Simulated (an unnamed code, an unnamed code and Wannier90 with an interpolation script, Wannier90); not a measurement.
# Te2Pt (1T monolayer): quasiparticle bands by Wannier interpolation

Aim: the G0W0 bands of Te2Pt (1T monolayer) along the symmetry lines, with the gap off the mesh.

Calculated with the unnamed code; PBE, Wannier functions and G0W0, plane waves, PAW.

This is a report of a sequence of runs, with most program output left out.

## Step 1: The starting structure

The cell holds 3 atoms: 1 Pt and 2 Te. Its edges and angles: a = 4.027 Å, b = 4.027 Å, c = 28.700 Å, α = 90.0°, β = 90.0°, γ = 120.0°. Vacuum lies along c.

The structure was relaxed with PBE. The structure was generated from a model, not taken from a measurement. The runs that relaxed it are not among those shown. Spin-orbit coupling is left out unless a step names it. The default PAW set here is soft_2. Its files were made with PBE. The Coulomb interaction is cut off across the vacuum.

## Step 2: PBE bands

Levels along a band path, at the cheap level, show where the edges lie and whether the meshes to come will hold them.

This step: DFT, PBE, plane waves, PAW.

File input.yaml:

```yaml
crystal:
  lattice:
    - [4.0267573326, 0.0, 0.0]
    - [-2.0133786663, 3.4872741449, 0.0]
    - [0.0, 0.0, 28.7]
  atoms:
    - { symbol: Pt, position: [0.0, 0.0, 0.5] }
    - { symbol: Te, position: [0.3333333333, 0.6666666667, 0.5483293191] }
    - { symbol: Te, position: [0.6666666667, 0.3333333333, 0.4516706809] }
  periodic: [true, true, false]
kpoints:
  mp_grid: { grid: [6, 6, 1] }
  band_path:
    path:
      - [0, 0, 0]
      - [0.5, 0, 0]
      - [0.3333333333333, 0.3333333333333, 0]
      - [0, 0, 0]
    npoints: 10
hamiltonian:
  xc: pbe
scf:
  occupations: { method: fermi_dirac, width: 0.02 }
  n_extra_bands: 197
output:
  eigenvalues: true
  forces: true
  stress: true
  fatbands: true
  write_density: true
  write_potential: true
  elf: true
  volumetric_format: npy
```

Run with:

```
$ dft run input.yaml --threads 12 --pin off --max-ram 22118MiB --backend cpu --events-out ev --progress --plain --runs-dir out
```

It took 24 s on 12 threads of Arm Neoverse V2, shared host; peak memory 4.1 GiB; 4.5 min of CPU time.

This step gave:

```
filled bands         : 25
gap                  : 0.8009 eV
valence top at       : Γ
conduction bottom at : k = (0.200, 0.000, 0.000)
least direct gap     : 1.022 eV
```

The gap is indirect, with the least direct gap 0.22 eV higher.

Electrostatic potential energy in the ca plane at fractional y = 0.000, with atoms of Pt within 0.2 Å of it. With pseudopotentials it is smooth inside the atoms' cores, unlike the true potential.

Values in eV, 6 rows by 16 columns, each cell a mean:
```
  0   0   0   0   0   0  -1  -4 -36 -30  -2   0   0   0   0   0
  0   0   0   0   0   0  -2  -4 -11  -9  -4  -1   0   0   0   0
  0   0   0   0   0   0  -3  -9  -4  -5  -9  -2   0   0   0   0
  0   0   0   0   0   0  -3  -8  -4  -5  -7  -2   0   0   0   0
  0   0   0   0   0   0  -1  -4 -19 -15  -3  -1   0   0   0   0
  0   0   0   0   0   0   0  -5 -38 -33  -3   0   0   0   0   0
```
Columns run along c (16.0 Å, from fractional 0.20 to 0.75 of the cell; values clipped at the 3rd and 97th percentile), rows up along a (4.0 Å). Atoms in or near the plane, at fractional coordinates: Pt at (0.50, 0.00).

ELF in the ca plane at fractional y = 0.000, with atoms of Pt within 0.2 Å of it. It is the smooth field of the valence electrons, not physical close to the nuclei.

Ten even steps from '0' (0.00) to '9' (0.68), each cell a mean:
```
00000000000000000002347999743200000000000000
00000000000000000012445787444210000000000000
00000000000000012345654454456543200000000000
00000000000000125788776434677886521000000000
00000000000001247998776434677899742000000000
00000000000001258998776323677899852100000000
00000000000000136898776434677898631000000000
00000000000000013566765444567665310000000000
00000000000000001123444565444321000000000000
00000000000000000012346898643210000000000000
00000000000000000002358999853100000000000000
```
Columns run along c (16.0 Å, from fractional 0.20 to 0.75 of the cell), rows up along a (4.0 Å). Atoms in or near the plane, at fractional coordinates: Pt at (0.50, 0.00).

## Step 3: Overlaps and projections on 12×12×1

This step: overlaps and projections of PBE states for Wannier90, plane waves, PAW.

input.yaml, the sections that differ from step 2:

```yaml
kpoints:
  mp_grid: { grid: [6, 6, 1] }
scf:
  occupations: { method: fixed }
  n_extra_bands: 197
output:
  wannier:
    kmesh: [12, 12, 1]
    projections: [{ species: Pt, l: d, shell: 5 }, { species: Te, l: p, shell: 5 }]
    minimise: false
    seedname: w
    disentanglement: { window: [-11.03, -0.5], frozen_window: [-11.03, -3.5] }
# crystal, hamiltonian: as in step 2
```

Run time: 49 s. Hardware: 12 threads; peak memory 5 GiB; 9.3 min of CPU time.

## Step 4: Wannier functions by Wannier90 (Pt:5d Te:5p) on 12×12×1

Localised functions give a small Hamiltonian that interpolates between mesh points at no cost.

This step: maximally localised Wannier functions from the overlaps of PBE states (plane waves, PAW).

File w.win:

```
num_iter = 1200
conv_tol = 1.0e-8
conv_window = 5
dis_num_iter = 4000
dis_conv_tol = 1.0e-8
dis_mix_ratio = 0.7
write_hr = true
use_ws_distance = false
num_print_cycles = 50
! dft wannier90 interface
! projections by site (counted from 0) and shell: 0 5D, 1 5P, 2 5P
! states of the run's bands (counted from 1): 1-29
num_bands = 29
num_wann  = 11
dis_win_min = -11.03
dis_win_max = -0.5
dis_froz_min = -11.03
dis_froz_max = -3.5
guiding_centres = true
shell_list = 2 1

begin unit_cell_cart
Ang
        4.026757332596037                      0.0                      0.0
      -2.0133786662980184        3.487274144903432                      0.0
                      0.0                      0.0                     28.7
end unit_cell_cart

begin atoms_frac
Pt                       0.0                      0.0                      0.5
Te        0.3333333333333333       0.6666666666666666             0.5483293191
Te        0.6666666666666666       0.3333333333333333             0.4516706809
end atoms_frac

mp_grid = 12 12 1

[... the mesh's points ...]
```

Run with:

```
$ OMP_NUM_THREADS=1 mpirun -n 8 wannier90.x w > wannier90.x.log
```

This step gave:

* gauge-invariant spread: 23.63 Å²
* diagonal spread: 0.01530 Å²
* off-diagonal spread: 1.234 Å²
* total spread: 24.88 Å²
* disentanglement steps: 58
* r.m.s. interpolation error: 3.71e-4 eV
* r.m.s. error near the gap: 5.74e-4 eV

Near the gap the model misses directly solved bands by 0.6 meV r.m.s. and by 4 meV at most in the window tested. This tests the starting bands, not the corrections carried with them.

Wannier functions, by row:

| function | x (Å) | y (Å) | z (Å) | spread (Å²) | nearest atom | distance (Å) |
| --- | --- | --- | --- | --- | --- | --- |
| 1 | 0 | 0 | -14.35 | 1.108 | Pt1 | 0 |
| 2 | 0 | 0 | 14.35 | 1.432 | Pt1 | 0 |
| 3 | 0 | 0 | 14.35 | 1.429 | Pt1 | 0 |
| 4 | 0 | 0 | 14.35 | 1.488 | Pt1 | 0 |
| 5 | 0 | 0 | -14.35 | 1.488 | Pt1 | 0 |
| 6 | 0 | 2.325 | -12.84 | 2.722 | Te2 | 0.128 |
| 7 | 0 | 2.428 | -13.1 | 3.123 | Te2 | 0.171 |
| 8 | 0 | 2.221 | -13.1 | 3.123 | Te2 | 0.172 |
| 9 | 2.013 | 1.162 | 12.84 | 2.722 | Te3 | 0.128 |
| 10 | 2.013 | 1.06 | 13.1 | 3.123 | Te3 | 0.171 |
| 11 | 2.013 | 1.266 | 13.1 | 3.123 | Te3 | 0.172 |

Frozen up to 1.30 eV; above it the model need not follow the bands. The electronic bands at the labelled points (eV, zero at the valence-band top):

| point | band 22 | band 23 | band 24 | band 25 | band 26 | band 27 |
| --- | --- | --- | --- | --- | --- | --- |
| Γ | -1.87 | -0.61 | 0.00 | 0.00 | 2.33 | 2.33 |
| halfway | -2.68 | -1.24 | -0.72 | -0.41 | 0.82 | 1.98 |
| M | -2.86 | -2.53 | -2.04 | -1.58 | 1.71 | 2.08 |
| halfway | -2.93 | -2.75 | -1.58 | -1.54 | 1.23 | 1.55 |
| K | -3.04 | -2.42 | -1.63 | -1.63 | 1.10 | 1.10 |
| halfway | -2.80 | -1.34 | -1.32 | -0.29 | 1.06 | 1.33 |
| Γ | -1.87 | -0.61 | 0.00 | 0.00 | 2.33 | 2.33 |

The same for Kohn-Sham, solved directly:

| point | band 22 | band 23 | band 24 | band 25 | band 26 | band 27 |
| --- | --- | --- | --- | --- | --- | --- |
| Γ | -1.87 | -0.61 | 0.00 | 0.00 | 2.33 | 2.33 |
| M | -2.86 | -2.53 | -2.04 | -1.58 | 1.68 | 2.08 |
| K | -3.04 | -2.42 | -1.63 | -1.63 | 1.10 | 1.10 |
| Γ | -1.87 | -0.61 | 0.00 | 0.00 | 2.33 | 2.33 |

## Step 5: G0W0 at every point of the mesh: 6×6×1 mesh, 654 empty bands, screening to 80 eV

Now the one-shot GW correction: screening in the RPA, then the self-energy of the levels asked for.

This step: G0W0 on PBE, plane waves, PAW.

input.yaml, the sections that differ from step 3:

```yaml
scf:
  occupations: { method: fixed }
gw:
  n_empty_bands: 654
  ecut_chi: 80.0
  qp_bands: [v9, c2]
  screening: { model: contour_deformation }
# crystal, kpoints, hamiltonian: as in step 3
# output: removed
```

Run with:

```
$ dft run input.yaml --threads 12 --pin off --max-ram 22118MiB --backend cpu --events-out ev --progress --plain --runs-dir out
```

Wall time 3.9 min (12 threads); peak memory 7.7 GiB.

Numbers from this step:

| Item | Value |
| --- | --- |
| bands summed | 679 |
| plane waves in the screening matrix | 611 |
| q-points in the mesh | 36 |
| G0W0 gap on the mesh | 1.613 eV |
| k of the valence top | 0, 0, 0 |
| k of the conduction bottom | 0, 0.1667, 0 |
| starting gap on the mesh | 0.9979 eV |
| Z at the valence top | 0.6964 |
| Z at the conduction bottom | 0.6980 |
| least direct G0W0 gap on the computed points | 1.910 eV |

The gap on the mesh goes from 1.00 eV to 1.61 eV, a correction of +0.61 eV. Between the two edge states, bare exchange in place of the xc potential would open the gap by 3.71 eV, and correlation takes back 3.10 eV. The start differs from the 0.80 eV found before because this mesh misses an edge.

## Step 6: Interpolating the corrections

A script adds the corrections, carried to the Wannier functions and back, to the PBE levels, along the path and on a 13×13×1 mesh.

| Property | Result |
| --- | --- |
| G0W0 gap over the zone | 1.308 eV |
| valence top at | Γ |
| starting gap over the zone | 0.765 eV |
| least direct G0W0 gap | 1.604 eV |
| G0W0 gap on the mesh | 1.613 eV |
| valence width, start | 6.082 eV |
| valence width, G0W0 | 6.083 eV |
| gap by a rigid shift | 1.380 eV |

Levels solved directly plus the interpolated quasiparticle correction. Limits: finite bands, cutoff and mesh; gap short on this mesh; no spin polarisation; d states lean on the start; no spin-orbit coupling. Quasiparticle bands along the path, in eV, zero at the valence-band top of each set:

| point | band 22 | band 23 | band 24 | band 25 | band 26 |
| --- | --- | --- | --- | --- | --- |
| Γ | -1.78 | -0.68 | 0.00 | 0.00 | 2.98 |
| halfway | -2.58 | -1.21 | -0.72 | -0.39 | 1.35 |
| M | -2.72 | -2.38 | -2.12 | -1.66 | 2.31 |
| halfway | -2.82 | -2.68 | -1.60 | -1.55 | 1.83 |
| K | -2.93 | -2.55 | -1.59 | -1.59 | 1.70 |
| halfway | -2.70 | -1.32 | -1.30 | -0.33 | 1.66 |
| Γ | -1.78 | -0.68 | 0.00 | 0.00 | 2.98 |

The same for PBE:

| point | band 22 | band 23 | band 24 | band 25 | band 26 |
| --- | --- | --- | --- | --- | --- |
| Γ | -1.87 | -0.61 | 0.00 | 0.00 | 2.33 |
| M | -2.86 | -2.53 | -2.04 | -1.58 | 1.68 |
| K | -3.04 | -2.42 | -1.63 | -1.63 | 1.10 |
| Γ | -1.87 | -0.61 | 0.00 | 0.00 | 2.33 |

Minima of the lowest conduction band, from levels solved directly at the displaced points, plus the interpolated correction; masses are left empty at degenerate points, on flat bands and where the interpolated correction rules the curvature; G0W0 masses are rough. Conduction valleys, by row:

| point | k (reciprocal lattice) | valleys in the zone | G0W0 level above the valence top (eV) | PBE level above the valence top (eV) | G0W0 principal masses (m_e) | PBE principal masses (m_e) |
| --- | --- | --- | --- | --- | --- | --- |
| - | 0.229 -0.001 0.000 | 6 | 1.308 | 0.765 | 0.149 0.278 | 0.189 0.305 |
| - | 0.237 0.237 0.000 | 6 | 1.377 | 0.803 | 0.238 0.804 | 0.253 0.884 |

Second differences of levels solved directly at the displaced points, plus the interpolated correction, at the quasiparticle band edges; no spin-orbit coupling; left empty where the band is flat or the interpolated correction rules the curvature. Effective masses, by row:

| carrier | point | Cartesian direction | band | PBE mass (m_e) | G0W0 mass (m_e) |
| --- | --- | --- | --- | --- | --- |
| hole | Γ | 100 | 25 | 1.472 | 1.137 |
| hole | Γ | 100 | 24 | 0.293 | 0.311 |
| hole | Γ | 010 | 25 | 1.472 | 1.144 |
| hole | Γ | 010 | 24 | 0.293 | 0.311 |
| hole | Γ | 110 | 25 | 1.472 | 1.301 |
| hole | Γ | 110 | 24 | 0.293 | 0.301 |
| electron | 0.229 -0.001 -0.000 | 100 | 26 | 0.209 | 0.166 |
| electron | 0.229 -0.001 -0.000 | 010 | 26 | 0.262 | 0.23 |
| electron | 0.229 -0.001 -0.000 | 110 | 26 | 0.193 | 0.154 |

Corrections by starting level (eV, on the run's own energy scale, so only their differences matter):

| start | correction |
| --- | --- |
| -6.08 | −0.32 |
| -5.00 | −0.22 |
| -4.88 | −0.32 |
| -4.65 | −0.20 |
| -4.04 | −0.25 |
| -3.73 | −0.23 |
| -3.37 | −0.22 |
| -2.93 | −0.20 |
| -2.48 | −0.28 |
| -1.87 | −0.23 |
| -1.34 | −0.30 |
| -0.73 | −0.31 |
| 0.00 | −0.32 |
| 1.00 | +0.30 |
| 1.10 | +0.29 |
| 1.68 | +0.32 |
| 2.33 | +0.34 |

## Step 7: PBE+SOC bands, for comparison

The many-body steps leave out spin-orbit coupling, so its effect is taken from a two-component run, with twice the bands.

This step: DFT, PBE with spin-orbit coupling, plane waves, PAW.

input.yaml, the sections that differ from step 5:

```yaml
kpoints:
  mp_grid: { grid: [6, 6, 1] }
  band_path:
    path:
      - [0, 0, 0]
      - [0.5, 0, 0]
      - [0.3333333333333, 0.3333333333333, 0]
      - [0, 0, 0]
    npoints: 10
scf:
  occupations: { method: fermi_dirac, width: 0.02 }
  n_extra_bands: 10
magnetization:
  noncollinear: true
  spin_orbit: true
output:
  eigenvalues: true
  forces: true
  stress: true
# crystal, hamiltonian: as in step 5
# gw: removed
```

Run time: 16 s. Hardware: 12 threads; peak memory 3.2 GiB.

This step gave:

```
filled bands         : 50
gap                  : 0.4184 eV
valence top at       : Γ
conduction bottom at : k = (0.233, 0.233, 0.000)
least direct gap     : 0.8554 eV
```

The gap stands −0.38 eV against PBE, and the conduction bottom moves to (0.233, 0.233, 0.000).

Electronic bands along the path, in eV, zero at the top of the highest nominally filled band:

| point | band 47 | band 48 | band 49 | band 50 | band 51 | band 52 | band 53 | band 54 |
| --- | --- | --- | --- | --- | --- | --- | --- | --- |
| Γ | -0.48 | -0.48 | 0.00 | 0.00 | 1.81 | 1.81 | 2.06 | 2.06 |
| halfway | -1.23 | -1.23 | -0.62 | -0.62 | 0.43 | 0.43 | 1.60 | 1.60 |
| M | -2.64 | -2.64 | -1.81 | -1.81 | 1.28 | 1.28 | 1.70 | 1.70 |
| halfway | -2.05 | -2.05 | -1.78 | -1.78 | 0.83 | 0.83 | 1.16 | 1.16 |
| K | -1.99 | -1.99 | -1.92 | -1.92 | 0.67 | 0.67 | 0.76 | 0.76 |
| halfway | -1.59 | -1.59 | -0.65 | -0.65 | 0.65 | 0.65 | 0.98 | 0.98 |
| Γ | -0.48 | -0.48 | 0.00 | 0.00 | 1.81 | 1.81 | 2.06 | 2.06 |

## Step 8: HSE06 bands, for comparison

This step: DFT, HSE06, plane waves, PAW.

input.yaml, the sections that differ from step 7:

```yaml
hamiltonian:
  xc: hse06
scf:
  occupations: { method: fixed }
  n_extra_bands: 5
output:
  eigenvalues: true
  write_density: true
  write_potential: true
  elf: true
  volumetric_format: npy
# crystal, kpoints: as in step 7
# magnetization: removed
```

Wall time 3 min (12 threads); peak memory 6.1 GiB.

This step gave:

```
filled bands         : 25
gap                  : 1.209 eV
valence top at       : Γ
conduction bottom at : k = (0.200, 0.000, 0.000)
least direct gap     : 1.451 eV
```

The gap stands +0.41 eV against PBE.

## Step 9: Outcome

| Quantity | Value |
| --- | --- |
| PBE gap | 0.77 eV |
| G0W0 gap over the zone | 1.31 eV, indirect |
| least direct G0W0 gap, in the model | 1.60 eV |
| with the spin-orbit change | 0.93 eV |
| GW settings | 6×6×1 mesh, 654 empty bands, screening to 80 eV |
| known limits | not at the basis limit; no spin polarisation; d states lean on the start; no spin-orbit coupling |

What this shows: The Wannier model follows the PBE bands to under 1 meV r.m.s. near the gap. The G0W0 gap over the zone is 1.31 eV, indirect, from Γ to k = (0.229, -0.001, 0.000); on the mesh alone it is 1.61 eV, and a rigid shift of the PBE bands would give 1.38 eV. The valence width in the model goes from 6.08 eV to 6.08 eV. At the band edge the lightest electron mass is 0.19 m_e at the start and 0.15 m_e in G0W0; the G0W0 masses rest on corrections from the 6×6×1 mesh alone and are rough. With a spin-orbit change this large the edge states differ, so these masses aren't the crystal's. PBE+SOC gives a gap of 0.42 eV on the same path, a spin-orbit change of −0.38 eV that would bring the G0W0 gap to 0.93 eV. HSE06 gives a gap of 1.21 eV on the same path. Bands and cutoff are finite, so the gap is not at the basis limit. The miss can reach some tenths of an eV and take either sign; the mesh is an error of its own. Above the frozen window of the model the interpolated levels need not meet the computed ones, even at points of the mesh. The runs have no spin polarisation. For a closed low-spin shell that is the natural state; where a d or f shell is open it is a constraint, and the gap is then not the crystal's own. With d states at the gap, one-shot GW leans hard on its start.

[Paths, hosts, dates, memory and timing lines, banners, echoed tables and standing remarks are left out of the program output.]

[Logs are printed without paths, hosts, clocks, repeated set-up lines and the standing remarks that a program may print on its own settings, such as how far it seeks lower states.]

[Runs of the session that timed out or met a known fault of the program may be left out.]

[Hosts, paths, dates, database ids (printed as entryN), source tags and the programs' standing remarks are cut or masked in the printed files.]
